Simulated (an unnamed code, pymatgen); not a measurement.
# Powder pattern of LiCu3S3

Space group P4mm (no. 99), a = 3.3436 Å, c = 10.2484 Å.

```csv
site,atom,x,y,z
1a,Cu,0,0,0.5413
1b,Cu,1/2,1/2,0.2548
1a,Cu,0,0,0.9944
1b,S,1/2,1/2,0.4925
1a,S,0,0,0.2033
1a,S,0,0,0.7860
1b,Li,1/2,1/2,0.7406
```

The structure is made up (other elements in a known structure type) and was relaxed with DFT (PBE) in that symmetry; it need not be stable.

Give the powder pattern for Cu Kα1 X-rays, λ = 1.54056 Å, 2θ from 5° to 70° (the 25 strongest lines; isotropic B of 1.07 Å² (Cu), 1.5 Å² (S) and 2.39 Å² (Li)).

| 2θ (°) | d (Å) | I | hkl |
| --- | --- | --- | --- |
| 8.621 | 10.2484 | 42.6 | 001 |
| 17.291 | 5.1242 | 6.2 | 002 |
| 26.063 | 3.4161 | 23.1 | 003 |
| 26.638 | 3.3436 | 27.8 | 100 |
| 28.048 | 3.1787 | 53.2 | 101 |
| 31.934 | 2.8002 | 51.0 | 102 |
| 34.993 | 2.5621 | 40.9 | 004 |
| 38.028 | 2.3643 | 100.0 | 110 |
| 39.067 | 2.3038 | 4.4 | 111 |
| 42.054 | 2.1468 | 2.7 | 112 |
| 44.148 | 2.0497 | 1.6 | 005 |
| 44.514 | 2.0337 | 3.7 | 104 |
| 46.684 | 1.9441 | 16.0 | 113 |
| 52.309 | 1.7475 | 34.9 | 105 |
| 52.632 | 1.7375 | 42.2 | 114 |
| 54.871 | 1.6718 | 28.5 | 200 |
| 55.659 | 1.6500 | 1.3 | 201 |
| 59.652 | 1.5487 | 2.1 | 115 |
| 60.849 | 1.5211 | 7.6 | 106 |
| 61.723 | 1.5016 | 5.9 | 203 |
| 62.013 | 1.4953 | 3.5 | 210 |
| 62.744 | 1.4796 | 7.6 | 211 |
| 63.488 | 1.4641 | 1.4 | 007 |
| 64.908 | 1.4354 | 10.7 | 212 |
| 66.756 | 1.4001 | 17.5 | 204 |

The strongest lines are 110 at 38.03°, 101 at 28.05° and 102 at 31.93°. These are simulated lines (pymatgen; kinematic powder X-ray diffraction, neutral independent atoms without anomalous dispersion, Lorentz-polarisation factor of an unpolarised beam without monochromator).

Intensity goes as |F|² × multiplicity × Lorentz-polarisation factor, with F = Σ f exp(−B s²) × Σ exp 2πi(hx + ky + lz) over the elements, s = sin θ/λ (f in electrons):

| hkl | s (Å⁻¹) | Cu: f·T × phase sum | S: f·T × phase sum | Li: f·T × phase sum | abs F | m | LP | I |
| --- | --- | --- | --- | --- | --- | --- | --- | --- |
| 110 | 0.211 | 22.04 × (3.00) | 10.12 × (3.00) | 1.53 × (1.00) | 98.0 | 4 | 16.1 | 100.0 |
| 105 | 0.286 | 18.63 × (0.86-2.13i) | 8.19 × (2.87-0.55i) | 1.28 × (0.29+0.96i) | 58.6 | 8 | 7.9 | 34.9 |
| 004 | 0.195 | 22.79 × (2.49+0.84i) | 10.62 × (1.99-0.32i) | 1.59 × (0.97-0.23i) | 80.9 | 2 | 19.4 | 40.9 |

For 110, |F| is 100 % of what all atoms in phase would give; for 105 it is 72 %.

Predict the lines for neutrons of λ = 1.225 Å, 0° to 45° (lines of intensity 1 or more), with isotropic B of 0.35 Å² (Cu), 0.38 Å² (S) and 0.52 Å² (Li).

| 2θ (°) | d (Å) | I | hkl |
| --- | --- | --- | --- |
| 6.853 | 10.2484 | 60.1 | 001 |
| 13.730 | 5.1242 | 13.0 | 002 |
| 20.658 | 3.4161 | 28.5 | 003 |
| 21.111 | 3.3436 | 34.9 | 100 |
| 22.220 | 3.1787 | 67.8 | 101 |
| 25.269 | 2.8002 | 55.6 | 102 |
| 27.662 | 2.5621 | 37.5 | 004 |
| 29.705 | 2.3895 | 2.6 | 103 |
| 30.029 | 2.3643 | 100.0 | 110 |
| 30.837 | 2.3038 | 12.1 | 111 |
| 33.155 | 2.1468 | 9.1 | 112 |
| 34.774 | 2.0497 | 2.4 | 005 |
| 35.057 | 2.0337 | 8.8 | 104 |
| 36.729 | 1.9441 | 37.0 | 113 |
| 41.037 | 1.7475 | 73.6 | 105 |
| 41.282 | 1.7375 | 69.4 | 114 |
| 42.984 | 1.6718 | 50.3 | 200 |
| 43.581 | 1.6500 | 6.2 | 201 |

The strongest lines are 110 at 30.03°, 105 at 41.04° and 114 at 41.28°. These are simulated lines (pymatgen; kinematic powder neutron diffraction, constant wavelength, bound coherent scattering lengths of natural elements, Lorentz factor 1/(sin² θ cos θ), nuclear scattering alone).

Scattering powers: Cu Z = 29, b = 7.718 fm, S Z = 16, b = 2.847 fm and Li Z = 3, b = -1.9 fm. Li scatters neutrons with a negative length.

Run times and hardware (LiCu3S3), all on 4 threads of Arm Neoverse V2, shared host:

| program | run | level | atoms | k-mesh | cutoff | wall time |
| --- | --- | --- | --- | --- | --- | --- |
| pymatgen | X-ray powder pattern | – | – | – | – | 1.5 s |
| pymatgen | neutron powder pattern | – | – | – | – | 1.4 s |
| unnamed code | cell relaxation | PBE, spin-polarised | 7 | 8×8×3 | 420 eV | 86 s |

[Logs are printed without paths, hosts, clocks, repeated set-up lines and the standing remarks that a program may print on its own settings, such as how far it seeks lower states.]

[A formula made up here can match a known compound.]
